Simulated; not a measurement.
# Calculated records

### (GaAs)1(ZnS)2 [001] superlattice, started as zinc blende: from the cell to its phonons

The structure is orthorhombic, space group Imm2 (No. 44). The conventional cell has a = 3.952 Å, b = 3.973 Å, c = 16.446 Å, α = 90.00°, β = 90.00°, γ = 90.00°. Nearest to As lie 2 Ga at 2.40 Å and 2 Zn at 2.42 Å. Nearest to Ga lie 2 As at 2.40 Å and 2 S at 2.46 Å. Nearest to S lie 4 Zn at 2.35 to 2.42 Å. S has 2 Zn at 2.40 Å and 2 Ga at 2.46 Å nearest. Zn has 2 S at 2.42 Å and 2 As at 2.42 Å nearest. Nearest to Zn lie 4 S at 2.35 to 2.40 Å. Farther neighbours and most contacts between anions are not listed.

| Item | Value |
| --- | --- |
| method | DFT PBE, scalar-relativistic, plane waves, PAW |
| program | unnamed code |
| settings of one run | cutoff 420 eV, 8×8×8 k-mesh, fixed occupations |
| cost | 1 run, 19 min in all on 8 threads of Intel Xeon 6975P-C (Granite Rapids), shared host (the runs of this entry) |
| notes | The structure was built from a prototype and need not be the compound’s stable phase. The program’s warnings: field response mesh resolution and symmetry narrowed by fft grid. With the field response the log warns that the k mesh is coarse for the force constants too, so the frequencies may not be converged. The starting cell was built on a prototype and not taken from a measurement, so the phase need not exist. With the macroscopic field of the longitudinal modes the top of the zone-centre spectrum lies at 316 cm⁻¹, against 309 cm⁻¹ without it. Averaged over orientations, the strongest Raman line at 532 nm and 300 K is at 175 cm⁻¹, among the modes without the field; their longitudinal partners can be Raman active too. The tensors are the static, non-resonant ones, while 532 nm light (2.33 eV) lies above the computed gap. These are harmonic frequencies at zero temperature: anharmonic shifts, linewidths and thermal expansion are left out. |
| space group (within 0.01 Å) | Imm2 |
| volume per atom | 21.5 Å³ |
| gap on the k-mesh | 0.402 eV |
| highest optical mode at the zone centre (no LO-TO term) | 309 cm⁻¹ |
| top of the zone-centre spectrum with the field | 316 cm⁻¹ |
| lowest optical zone-centre mode | 70.2 cm⁻¹ |
| mean high-frequency dielectric constant | 8.37 |
| mean static dielectric constant | 12.6 |
| largest Born charge (third of the trace) | -2.51 e |
| imaginary modes at Γ (the only wavevector solved) | none |

The structure is stable against zone-centre distortions, since no mode there is imaginary; other wavevectors were not solved, so zone-boundary instabilities are untested. Without the field, the optical modes at Γ span 70 to 309 cm⁻¹.

[Hosts, paths, dates, database ids (printed as entryN), source tags and the programs' standing remarks are cut or masked in the printed files.]
